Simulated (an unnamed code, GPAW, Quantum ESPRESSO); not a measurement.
# Cs2MgHgF6 (Mg on 50 % of the Hg sites, one arrangement): spectral function in the small cell's zone, part 2 of 8

How much of the parent's band structure survives the second element in Cs2MgHgF6 (Mg on 50 % of the Hg sites, one arrangement)? Spin–orbit coupling is left out of the bands unless a step names it.

unnamed code, Quantum ESPRESSO 7.5 and GPAW 26.7.0; DFT, PBE, plane-wave PAW, default files, scalar-relativistic (the session's first sound run).

So far: Starting point; Relaxing the atoms.

The structure was built from a prototype and need not be the compound's stable phase.

## 3. Unfolding onto the small cell

The supercell folds the bands of 4 small cells together. Projecting each state on the small cell's wave vectors undoes that and gives the initial-state part of what angle-resolved photoemission maps, without matrix elements.

File input.yaml:

```yaml
crystal:
  lattice:
    - [4.4111535, -4.4111535, -4.4111535]
    - [-4.4111535, 4.4111535, -4.4111535]
    - [4.4111535, 4.4111535, 4.4111535]
  atoms:
    - { symbol: Hg, position: [0.5, 0.5, 0.5] }
    - { symbol: Mg, position: [0.0, 0.0, 0.5] }
    - { symbol: Mg, position: [0.0, 0.5, 0.0] }
    - { symbol: Hg, position: [0.5, 0.0, 0.0] }
    - { symbol: Cs, position: [0.5, 0.5, 0.0] }
    - { symbol: Cs, position: [0.0, 0.0, 0.0] }
    - { symbol: Cs, position: [0.0, 0.5, 0.5] }
    - { symbol: Cs, position: [0.5, 0.0, 0.5] }
    - { symbol: F, position: [0.7705245228, 0.7705245228, 0.5] }
    - { symbol: F, position: [0.2294754772, 0.2294754772, 0.5] }
    - { symbol: F, position: [0.2294754772, 0.7294754772, 0.0] }
    - { symbol: F, position: [0.7705245228, 0.2705245228, 0.0] }
    - { symbol: F, position: [0.5, 0.25, 0.25] }
    - { symbol: F, position: [0.0, 0.75, 0.25] }
    - { symbol: F, position: [0.0, 0.25, 0.75] }
    - { symbol: F, position: [0.5, 0.75, 0.75] }
    - { symbol: F, position: [0.2294754772, 0.5, 0.2294754772] }
    - { symbol: F, position: [0.7705245228, 0.0, 0.2705245228] }
    - { symbol: F, position: [0.7705245228, 0.5, 0.7705245228] }
    - { symbol: F, position: [0.2294754772, 0.0, 0.7294754772] }
kpoints:
  mp_grid: { grid: [4, 4, 4] }
scf:
  occupations: { method: fermi_dirac, width: 0.02 }
  n_extra_bands: 18
hamiltonian:
  xc: pbe
  pseudopotentials: { kind: paw }
output:
  forces: true
  stress: true
  dos:
    projected:
      site_lists:
        Hg1: [0, 3]
        Mg2: [1, 2]
        Cs5: [4, 5, 6, 7]
        F9: [8, 9, 10, 11, 16, 17, 18, 19]
        F13: [12, 15]
        F14: [13, 14]
    de: 0.05
    e_range: [-30, 12]
    method: { smearing: { sigma: 0.1, scheme: gaussian } }
  eigenstates:
    kpoints:
      - [0.0, 0.0, 0.0]
      - [-0.08333333, 0.08333333, 0.08333333]
      - [-0.16666667, 0.16666667, 0.16666667]
      - [-0.25, 0.25, 0.25]
      - [-0.33333333, 0.33333333, 0.33333333]
      - [-0.41666667, 0.41666667, 0.41666667]
      # [... 32 more points ...]
      - [-0.16666667, -0.16666667, 0.16666667]
      - [-0.08333333, -0.08333333, 0.08333333]
    e_range: [-7.0, 6.0]
    unfold: { supercell_matrix: [[1, -1, -1], [-1, 1, -1], [1, 1, 1]] }
```

Started as:

```
> dft run input.yaml --threads 4 --pin off --max-ram 14336MiB --backend cpu --events-out ev --progress --plain --runs-dir out
```

Numbers of over 12 decimals in the logs are rounded to 6 here.

The program printed:

```text
[...]
Crystal: 20 atoms, lattice volume = 343.334 Å³
Basis set: ecut = 420 eV, 6699 PW (Γ), exchange–correlation on 108×108×108 points (8 copies of the dense FFT grid, shifted against one another)
Bands: 108, of which v1, the nominal top of the filled ones, is band 90 counted from 1 (89 counted from 0)
Symmetry: 32 space group operations
[...]
k-points: 13 of 64
[...]
SCF iter   1: F=—  HF=-63876.084227 eV  |F-HF|=—  |Δ(HF+E_count)|=         —  Δρ=1.64e-3  dr2=2.12e-2  ethr=1.77e-3  ⟨swp⟩=6.1  Hψ=5358  notcnv=0  defer=47
[...]
SCF iter   8: F=-63876.080414 eV  HF=-63876.080414 eV  |F-HF|=5.57e-8  |Δ(HF+E_count)|=   1.85e-7  Δρ=6.39e-6  dr2=9.68e-8  ethr=5.56e-11  ⟨swp⟩=13.2  Hψ=7370  notcnv=0
SCF 1 converged in 8 iterations: F = -63876.080414 eV  dr2 = 9.68e-8
[...]
NSCF: frozen V_eff on 40 k-points
SCF converged after 8 iterations
Free energy (F): -63876.080414 eV
[...]
Internal energy: -63876.080414 eV  (E = F + TS)
E sigma→0 (E₀):  -63876.080414 eV
Fermi energy:    5.711502 eV
[...]
--- Forces (eV/Å), atoms counted from 1 ---
  atom   1  Hg     0.00000000     0.00000000    -0.00000000
  atom   2  Mg     0.00000000    -0.00000000     0.00000000
  atom   3  Mg     0.00000000    -0.00000000    -0.00000000
  atom   4  Hg     0.00000000    -0.00000000     0.00000000
  atom   5  Cs     0.00000000     0.00000000    -0.00000000
  atom   6  Cs     0.00000000     0.00000000     0.00000000
  atom   7  Cs     0.00000000    -0.00000000     0.00000000
  atom   8  Cs    -0.00000000    -0.00000000    -0.00000000
  atom   9  F      0.00000000    -0.00000000    -0.00108249
  atom  10  F      0.00000000     0.00000000     0.00108249
  atom  11  F     -0.00000000     0.00000000     0.00108249
  atom  12  F     -0.00000000     0.00000000    -0.00108249
  atom  13  F      0.00000000     0.00000000     0.00000000
  atom  14  F      0.00000000     0.00000000    -0.00000000
  atom  15  F      0.00000000     0.00000000    -0.00000000
  atom  16  F      0.00000000     0.00000000     0.00000000
  atom  17  F     -0.00108249     0.00000000     0.00000000
  atom  18  F      0.00108249     0.00000000    -0.00000000
  atom  19  F      0.00108249    -0.00000000     0.00000000
  atom  20  F     -0.00108249    -0.00000000    -0.00000000
  max |Σ_I F_I| component: 6.51e-19 eV/Å
--- Stress (GPa, compression-positive) ---
        1.514925       0.000000       0.000000
        0.000000       2.196341       0.000000
        0.000000       0.000000       1.514925
  P = ⅓ Tr σ = 1.7421 GPa (17.421 kbar)
--- Band table (eV; the first three rows and the last of 13) ---
  k-point 0: bands = [... 86 lower, 3.9751, 4.0369, 4.0369, 4.5863, 6.8324, 9.1365, 12.2383, 12.2474, ... 14 higher]
  k-point 1: bands = [... 86 lower, 3.9276, 3.9859, 4.0645, 4.3893, 7.2227, 8.8287, 12.3400, 12.5460, ... 14 higher]
  k-point 2: bands = [... 86 lower, 3.9136, 3.9136, 4.0508, 4.0508, 8.0475, 8.0475, 12.3679, 12.3679, ... 14 higher]
  k-point 12: bands = [... 86 lower, 3.9773, 4.0524, 4.0524, 4.3505, 7.7099, 9.1429, 11.5561, 11.7796, ... 14 higher]
```

The job ended after 43 s (4 threads of Arm Neoverse V1, shared host; peak memory 1.6 GiB).

In the SCF lines HF is the Harris–Foulkes energy and dr2 the Hartree energy of the density residual, in eV; the loop may stop once dr2 is under the threshold and the program's other checks hold. Hψ counts applications of the Hamiltonian.

This step gave:

- pressure: 1.742 GPa
- gap on the k-mesh: 2.246 eV
- zero of energy: valence-band maximum
- share of occupied states in no projected shell: 0.0055 of the occupied states in the window

A(k,E), total over k along the path and E. Zero: valence-band maximum.

Values in eV⁻¹, 12 rows by 16 columns, each cell a mean:
```
0.22 0.34 0.06 0.05 0.05 0.25 0.35 0.19 0.49 0.09 0.05 0.05 0.05 0.05 0.05 0.05
0.71 0.11 0.06 0.06 0.06 0.08 0.55 0.72 0.14 0.06 0.06 0.06 0.06 0.06 0.06 0.06
0.18 0.09 0.09 0.09 0.09 0.09 0.14 0.18 0.09 0.09 0.09 0.09 0.09 0.09 0.09 0.09
0.18 0.16 0.17 0.18 0.18 0.15 0.17 0.17 0.15 0.17 0.19 0.19 0.17 0.18 0.19 0.19
0.56 0.59 0.78 0.82 0.84 0.57 0.52 0.56 0.51 0.72 0.99 0.93 0.82 0.89 0.95 0.86
2.94 2.48 2.27 2.51 2.75 2.72 2.86 2.95 2.78 3.28 3.75 3.15 2.42 2.93 3.41 2.87
3.48 4.46 4.63 4.11 3.36 3.87 3.59 3.33 3.89 3.88 3.48 4.12 4.63 4.09 3.82 3.47
3.07 2.38 1.99 2.11 2.68 2.42 2.94 3.09 2.57 1.56 0.98 1.24 1.86 1.57 1.09 2.34
1.39 1.51 1.66 1.30 1.00 1.36 1.44 1.46 1.05 0.68 0.70 0.64 1.11 1.25 0.79 0.96
1.28 1.48 1.60 1.17 1.02 1.25 1.30 1.35 1.56 1.54 1.56 1.51 1.56 1.62 1.40 1.06
2.45 2.22 2.27 2.63 2.74 2.57 2.51 2.52 2.51 2.24 1.99 2.14 2.34 2.12 2.15 2.59
2.67 2.14 1.93 2.46 2.71 2.56 2.67 2.60 2.75 2.43 1.64 2.28 2.27 1.74 2.12 2.82
```
Columns: k along the path (Å⁻¹) from 0 to 5.38 (not evenly spaced); rows upwards: E (eV) from -5.58 to 3.41.

Peaks of A(k,E) at the labelled points: for each region the eleven nearest the zero at most, each over 6 % of that point's highest, and the highest may be left out; weight and spread sum the levels within three half widths or 0.3 eV, so near peaks share levels. Peaks of the spectral function:

| point | weight on | E (eV) | A (1/eV) | weight near the peak | rms spread of levels (eV) |
| --- | --- | --- | --- | --- | --- |
| Γ | total | -4.99 | 4.471 | 3.569 | 0.19 |
| Γ | total | -4.21 | 2.703 | 2.421 | 0.321 |
| Γ | total | -3.73 | 1.43 | 1.825 | 0.225 |
| Γ | total | -2.57 | 3.482 | 3.646 | 0.283 |
| Γ | total | -2.05 | 3.591 | 3.738 | 0.331 |
| Γ | total | -1.19 | 4.314 | 4.243 | 0.266 |
| Γ | total | -0.61 | 3.403 | 4.071 | 0.264 |
| Γ | total | 2.25 | 1.348 | 0.814 | 0 |
| X | total | -4.87 | 3.687 | 3.126 | 0.198 |
| X | total | -3.93 | 2.694 | 1.856 | 0.207 |
| X | total | -2.77 | 2.906 | 1.569 | 0 |
| X | total | -1.57 | 5.377 | 5.689 | 0.223 |
| X | total | -0.55 | 2.773 | 2.15 | 0.244 |
| M | total | -5.19 | 3.86 | 4 | 0.25 |
| M | total | -4.69 | 3.548 | 5 | 0.352 |
| M | total | -2.49 | 2.502 | 2 | 0.243 |
| M | total | -1.85 | 4.392 | 3 | 0.178 |
| M | total | -1.09 | 4.739 | 4 | 0.202 |
| M | total | -0.01 | 1.184 | 0.5 | 0 |
| R | total | -4.57 | 2.26 | 1.874 | 0.214 |
| R | total | -3.93 | 2.628 | 2.144 | 0.243 |
| R | total | -2.77 | 1.001 | 0.431 | 0 |
| R | total | -1.63 | 2.837 | 4.311 | 0.285 |
| R | total | -1.07 | 5.489 | 6.412 | 0.36 |
| R | total | -0.57 | 3.744 | 4.85 | 0.296 |

Edge weights, by row:

| state (among the solved points) | E (eV) | k1 | k2 | k3 | weight |
| --- | --- | --- | --- | --- | --- |
| valence top | 0 | 0 | 0.5 | 0.5 | 0.5 |
| valence top | 0 | 0.5 | 0.5 | 0 | 0.5 |
| conduction bottom | 2.246 | 0 | 0 | 0 | 0.814 |
| conduction bottom | 2.246 | 0.5 | 0 | 0.5 | 0.186 |

The DOS has structure finer than the step of the table below, so its rows give means over 1 eV, whole bins alone (the curve runs from -23.2 to 9.40 eV). Peaks (eV: height): total -20.2: 53.8, -17.9: 40.9, -4.8: 38.7, -1.3: 47.9; F 2p -4.8: 6.78, -1.8: 32.5, -1.3: 43.4; Cs 5p -5.0: 28.1, -4.0: 6.06; Hg 5d -4.7: 12.2, -4.0: 19.8, -1.8: 3.29; Cs 6p -1.2: 2.38.

* holds the states left over by the projection beside any projected weight of its own, shared among the starred shells. DOS against E, zero at the valence-band maximum; means over each step; 7 of 12 lines; values in states/eV/cell:

| E (eV) | total | F 2p | Cs 5p | Hg 5d | Cs 6p | Hg 6s | Cs 6s |
| --- | --- | --- | --- | --- | --- | --- | --- |
| -22 | 0.245 | 0 | 2.7e-4 | 0.00436 | 0 | 0.00694 | 0.00508 |
| -21 | 4.22 | 4.8e-4 | 0.00549 | 0.0417 | 0 | 0.0665 | 0.0968 |
| -20 | 18.0 | 0.00730 | 0.0239 | 0.0505 | 0 | 0.0684 | 0.261 |
| -19 | 1.51 | 6.8e-4 | 0.00192 | 1.2e-4 | 0 | 6.4e-4 | 0.0143 |
| -18 | 8.00 | 0.0329 | 0.00103 | 0.00235 | 0 | 0.00248 | 0.165 |
| -17 | 0 | 0 | 0 | 0 | 0 | 0 | 0 |
| -16 | 0 | 0 | 0 | 0 | 0 | 0 | 0 |
| -15 | 0 | 0 | 0 | 0 | 0 | 0 | 0 |
| -14 | 0 | 0 | 0 | 0 | 0 | 0 | 0 |
| -13 | 0 | 0 | 0 | 0 | 0 | 0 | 0 |
| -12 | 0 | 0 | 0 | 0 | 0 | 0 | 0 |
| -11 | 0 | 0 | 0 | 0 | 0 | 0 | 0 |
| -10 | 0 | 0 | 0 | 0 | 0 | 0 | 0 |
| -9 | 0 | 0 | 0 | 0 | 0 | 0 | 0 |
| -8 | 0 | 0 | 0 | 0 | 0 | 0 | 0 |
| -7 | 0.249 | 0.117 | 0.00227 | 0.110 | 0 | 0.0200 | 0 |
| -6 | 4.92 | 1.55 | 1.80 | 1.41 | 0 | 0.130 | 0.00503 |
| -5 | 26.9 | 4.05 | 17.4 | 4.99 | 0 | 0.159 | 0.130 |
| -4 | 15.9 | 3.34 | 2.58 | 9.25 | 0 | 0.568 | 0.0355 |
| -3 | 6.36 | 5.50 | 0.0154 | 0.323 | 0.150 | 0.0440 | 0.0120 |
| -2 | 24.1 | 21.3 | 0 | 1.44 | 0.663 | 0.0806 | 0.205 |
| -1 | 34.6 | 31.2 | 0 | 1.76 | 1.12 | 0.0189 | 0.0884 |
| 0 | 2.94 | 2.27 | 0 | 0.567 | 0.0431 | 0.0257 | 0.00190 |
| 1 | 0 | 0 | 0 | 0 | 0 | 0 | 0 |
| 2 | 0.0816 | 0.0145 | 0 | 1.4e-4 | 5.0e-4 | 0.0440 | 0.0131 |
| 3 | 2.00 | 0.465 | 0 | 0.00367 | 0.0287 | 1.18 | 0.172 |
| 4 | 1.55 | 0.426 | 0 | 0.0193 | 0.0148 | 0.951 | 0.0591 |
| 5 | 0.368 | 0.111 | 0 | 0.00863 | 0.00188 | 0.232 | 3.5e-6 |
| 6 | 0 | 0 | 0 | 0 | 0 | 0 | 0 |
| 7 | 0.991 | 0.0337 | 0 | 1.4e-4 | 0.00921 | 0.0169 | 0.317 |
| 8 | 9.92 | 0.299 | 0 | 0.00193 | 0.0578 | 0.156 | 2.11 |

This run's widths, added to any smearing of the DOS itself: Gaussian 0.6 eV, Lorentzian 0.1 eV. Intensity against binding energy, zero at the valence-band maximum; values in % of the maximum within 13 eV:

| binding energy (eV) | 21.2 eV | 40.8 eV | 1486.7 eV | 5414.7 eV |
| --- | --- | --- | --- | --- |
| 0 | 5.93 | 11.5 | 5.39 | 4.25 |
| 2 | 40.1 | 68.6 | 18.2 | 11.8 |
| 4 | 37.9 | 75.0 | 89.7 | 82.6 |
| 6 | 12.8 | 11.8 | 15.2 | 14.7 |
| 8 | 0.306 | 0.302 | 0.358 | 0.339 |
| 10 | 0.115 | 0.123 | 0.146 | 0.135 |
| 12 | - | 0.0711 | 0.101 | 0.0924 |
| 14 | - | 0.0498 | 0.111 | 0.104 |
| 16 | - | 0.0455 | 0.253 | 0.278 |
| 18 | - | 0.968 | 35.2 | 53.4 |
| 20 | - | 8.03 | 65.3 | 32.3 |
| 22 | - | 0.355 | 2.59 | 1.34 |

Maxima picked by a test of local sharpness, so broad peaks and shoulders can be missing; peaks within 0.45 eV of a curve's cut are left out. Valence peaks, by row:

| photon energy (eV) | binding energy (eV) | height (% of the maximum within 13 eV) | main shell | its share (%) |
| --- | --- | --- | --- | --- |
| 21.2 | 5.025 | 100 | Cs 5p | 85.61 |
| 21.2 | 1.225 | 59.77 | F 2p | 95.55 |
| 40.8 | 20.22 | 10.06 | F 2s | 95 |
| 40.8 | 4.125 | 79.97 | Hg 5d | 83.06 |
| 40.8 | 1.225 | 100 | F 2p | 90.13 |
| 1487 | 21.32 | 22.16 | F 2s | 97.05 |
| 1487 | 20.22 | 81.62 | F 2s | 98.53 |
| 1487 | 17.87 | 37.83 | Cs 5s | 97.33 |
| 1487 | 4.875 | 100 | Cs 5p | 53.44 |
| 1487 | 4.175 | 96.38 | Hg 5d | 84.38 |
| 1487 | 1.075 | 22.26 | Hg 5d | 58.02 |
| 5415 | 21.32 | 11.17 | F 2s | 93.31 |
| 5415 | 20.22 | 40.36 | F 2s | 96.58 |
| 5415 | 17.87 | 57.5 | Cs 5s | 99.02 |
| 5415 | 4.875 | 100 | Cs 5p | 59.1 |
| 5415 | 4.175 | 89.01 | Hg 5d | 82.14 |
| 5415 | 1.775 | 13.26 | Hg 5d | 87.9 |
| 5415 | 0.9248 | 13.52 | Hg 5d | 89.43 |

The intensity has structure finer than the step of the table below, so its rows give means over 1 eV, whole bins alone (the curve runs from -23.2 to 1.40 eV). Peaks (eV: height): Mg L2,3 -20.4: 97.2, -19.5: 17.6, -4.4: 17.4, -3.1: 35.5; F K -1.3: 99.4; F K, E along x -1.0: 88.8; F K, E along y -1.3: 147; F K, E along z -1.0: 88.8.

Shapes are the site's partial DOS without matrix elements, which overweights lines from ligand s bands. The intensity by emission energy less the core level's binding energy, zero at the valence-band maximum; means over each step; values in % of the unpolarised maximum:

| emission energy less the core level's binding energy (eV) | Mg L2,3 | F K | F K, E along x | F K, E along y | F K, E along z |
| --- | --- | --- | --- | --- | --- |
| -22 | 0.00333 | 0.0181 | 0.0180 | 0.0183 | 0.0180 |
| -21 | 5.32 | 0.0231 | 0.0234 | 0.0226 | 0.0234 |
| -20 | 27.4 | 0.0400 | 0.0438 | 0.0325 | 0.0438 |
| -19 | 2.19 | 0.0306 | 0.0288 | 0.0341 | 0.0288 |
| -18 | 0.957 | 0.111 | 0.113 | 0.109 | 0.113 |
| -17 | 0.00169 | 0.0381 | 0.0380 | 0.0381 | 0.0380 |
| -16 | 4.1e-4 | 0.0371 | 0.0370 | 0.0374 | 0.0370 |
| -15 | 2.8e-4 | 0.0425 | 0.0423 | 0.0429 | 0.0423 |
| -14 | 2.2e-4 | 0.0500 | 0.0496 | 0.0507 | 0.0496 |
| -13 | 2.0e-4 | 0.0599 | 0.0594 | 0.0610 | 0.0594 |
| -12 | 1.9e-4 | 0.0735 | 0.0726 | 0.0753 | 0.0726 |
| -11 | 2.0e-4 | 0.0927 | 0.0910 | 0.0959 | 0.0910 |
| -10 | 2.4e-4 | 0.121 | 0.118 | 0.128 | 0.118 |
| -9 | 3.0e-4 | 0.169 | 0.161 | 0.184 | 0.161 |
| -8 | 4.4e-4 | 0.264 | 0.238 | 0.318 | 0.238 |
| -7 | 0.00326 | 0.972 | 0.420 | 2.08 | 0.420 |
| -6 | 0.113 | 4.81 | 2.58 | 9.27 | 2.58 |
| -5 | 8.26 | 11.9 | 12.9 | 9.87 | 12.9 |
| -4 | 7.71 | 10.9 | 11.5 | 9.52 | 11.5 |
| -3 | 19.6 | 18.6 | 24.1 | 7.75 | 24.1 |
| -2 | 6.95 | 61.2 | 60.6 | 62.4 | 60.6 |
| -1 | 3.82 | 81.7 | 76.8 | 91.6 | 76.8 |
| 0 | 0.321 | 12.4 | 13.9 | 9.46 | 13.9 |

Window up to 9.4 eV. Shell moments, by row:

| element | shell | occupied states an atom | centre of occupied part (eV) | rms width of occupied part (eV) | centre up to the window's top (eV) | rms width up to the window's top (eV) |
| --- | --- | --- | --- | --- | --- | --- |
| Cs | 5s | 1.939 | -17.91 | 0.2457 | -17.91 | 0.2457 |
| Cs | 6s | 0.2551 | -11.77 | 8.544 | 3.422 | 9.184 |
| Cs | 5p | 5.459 | -4.994 | 0.7279 | -4.994 | 0.7279 |
| Cs | 6p | 0.4947 | -1.505 | 0.5737 | -0.986 | 2.136 |
| F | 2s | 1.943 | -20.09 | 1.921 | -19.5 | 4.365 |
| F | 2p | 5.782 | -1.939 | 1.37 | -1.776 | 1.766 |
| Hg | 6s | 0.5956 | -6.217 | 5.557 | 0.7846 | 5.762 |
| Hg | 6p* | 0.2111 | -2.181 | 1.911 | 7.975 | 2.516 |
| Hg | 5d | 9.973 | -3.946 | 1.86 | -3.931 | 1.893 |
| Mg | 3s | 0.3515 | -10.59 | 8.453 | 2.592 | 9.935 |
| Mg | 3p* | 0.204 | -2.114 | 1.761 | 7.997 | 2.46 |

Shapes are the site's partial DOS without matrix elements, which overweights lines from ligand s bands. Emission peaks, by row:

| line | energy (eV) | height (%) |
| --- | --- | --- |
| Mg L2,3 | -20.37 | 100 |
| Mg L2,3 | -19.52 | 18.39 |
| Mg L2,3 | -4.925 | 16.24 |
| Mg L2,3 | -4.375 | 17.94 |
| Mg L2,3 | -3.125 | 35.88 |
| Mg L2,3 | -2.325 | 7.122 |
| Mg L2,3 | -1.625 | 8.578 |
| Mg L2,3 | -1.225 | 6.618 |
| F K | -4.825 | 14.92 |
| F K | -4.175 | 13.39 |
| F K | -1.275 | 100 |
| F K, E along x | -4.775 | 16.71 |
| F K, E along x | -4.225 | 15.52 |
| F K, E along x | -1.825 | 75.82 |
| F K, E along x | -0.9748 | 89.04 |
| F K, E along y | -6.325 | 11.26 |
| F K, E along y | -5.675 | 12.17 |
| F K, E along y | -4.975 | 12.37 |
| F K, E along y | -3.825 | 12.46 |
| F K, E along y | -1.325 | 149 |
| F K, E along z | -4.775 | 16.71 |
| F K, E along z | -4.225 | 15.52 |
| F K, E along z | -1.825 | 75.82 |
| F K, E along z | -0.9748 | 89.04 |

Recipe: projected DOS times atomic cross section and asymmetry factor (unpolarised light, 90° from the beam), occupied states only, Fermi edge at 77 K, a Lorentzian width of 0.1 eV growing by 0 eV per eV of binding energy, and a resolution of 0.6 eV. Curves are cut 10 eV under the photon energy, above any shell that the free atom's threshold puts out of reach, or at the lower edge of the window: 11.2 eV at 21.2 eV, 23.2 eV at 40.8 eV, 23.2 eV at 1486.7 eV and 23.2 eV at 5414.7 eV. A star in tables and legends marks shells that hold the states left over by the projection (0.5 % of the filled ones), a stand-in for orbitals that the files don't project on. Matrix elements of the solid and inelastic losses aren't modelled, nor non-dipole terms, which matter above 3 keV.

Share of each shell in the spectrum's area (%), by photon energy:

| shell | 21.2 eV | 40.8 eV | 1486.7 eV | 5414.7 eV |
| --- | --- | --- | --- | --- |
| Cs 5s | 0.0 | 0.2 | 7.9 | 14.4 |
| Cs 5p | 40.4 | 3.9 | 19.2 | 25.2 |
| F 2s | 0.0 | 3.4 | 26.7 | 15.4 |
| F 2p | 48.0 | 57.1 | 5.4 | 0.8 |
| Hg 5d | 11.4 | 35.3 | 40.3 | 43.1 |

Cross sections used, in Mb an electron:

| shell | 21.2 eV | 40.8 eV | 1486.7 eV | 5414.7 eV |
| --- | --- | --- | --- | --- |
| Cs 5s | - | 0.043 | 0.0013 | 1.1e-4 |
| Cs 5p | 4.1 | 0.33 | 0.0011 | 7.5e-5 |
| F 2s | - | 0.25 | 0.0014 | 4.0e-5 |
| F 2p | 2.0 | 1.6 | 1.3e-4 | 1.0e-6 |
| Hg 5d | 1.9 | 4.1 | 0.0028 | 1.5e-4 |

States with weight above 0.08 nearest the zero at Γ of the zone, within the window kept, -5.8 to 3.2 eV (levels that the program groups as degenerate share a row):

| E (eV) | weight, total |
| --- | --- |
| -2.09 | 1.07 |
| -1.99 | 0.59 |
| -1.96 | 0.21 |
| -1.50 | 0.31 |
| -1.38 | 0.90 |
| -1.17 | 1.63 |
| -0.93 | 0.11 |
| -0.84 | 0.83 |
| -0.61 | 0.48 |
| -0.55 | 1.03 |

States with weight above 0.08 nearest the zero at X of the zone, within the window kept, -5.8 to 3.2 eV (levels that the program groups as degenerate share a row):

| E (eV) | weight, total |
| --- | --- |
| -1.84 | 0.90 |
| -1.67 | 1.09 |
| -1.54 | 0.90 |
| -1.37 | 1.72 |
| -1.18 | 0.15 |
| -1.08 | 0.26 |
| -0.92 | 0.11 |
| -0.61 | 0.48 |
| -0.53 | 0.88 |
| -0.24 | 0.42 |

States with weight above 0.08 nearest the zero at M of the zone, within the window kept, -5.8 to 3.2 eV (levels that the program groups as degenerate share a row):

| E (eV) | weight, total |
| --- | --- |
| -1.95 | 0.50 |
| -1.87 | 1.00 |
| -1.81 | 1.00 |
| -1.18 | 0.50 |
| -1.13 | 0.50 |
| -1.11 | 1.00 |
| -1.04 | 0.50 |
| -0.86 | 0.50 |
| -0.65 | 1.00 |
| 0.00 | 0.50 |

States with weight above 0.08 nearest the zero at R of the zone, within the window kept, -5.8 to 3.2 eV (levels that the program groups as degenerate share a row):

| E (eV) | weight, total |
| --- | --- |
| -1.84 | 0.10 |
| -1.67 | 0.91 |
| -1.54 | 0.10 |
| -1.37 | 0.28 |
| -1.18 | 0.85 |
| -1.08 | 1.74 |
| -0.92 | 0.89 |
| -0.61 | 0.52 |
| -0.53 | 1.12 |
| -0.24 | 0.58 |

The largest force component on a free atom is 0.001 eV/Å, so the atoms are at rest for these settings too.

(Continued in part 3 of 8.)

[Logs are printed without paths, hosts, clocks, repeated set-up lines and the standing remarks that a program may print on its own settings, such as how far it seeks lower states.]

[Hosts, paths, dates, database ids (printed as entryN), source tags and the programs' standing remarks are cut or masked in the printed files.]

[Maps of the electrostatic potential energy from the unnamed code leave out the sawtooth potential of an applied field or a dipole correction, so their vacuum need not be flat; work functions include it.]
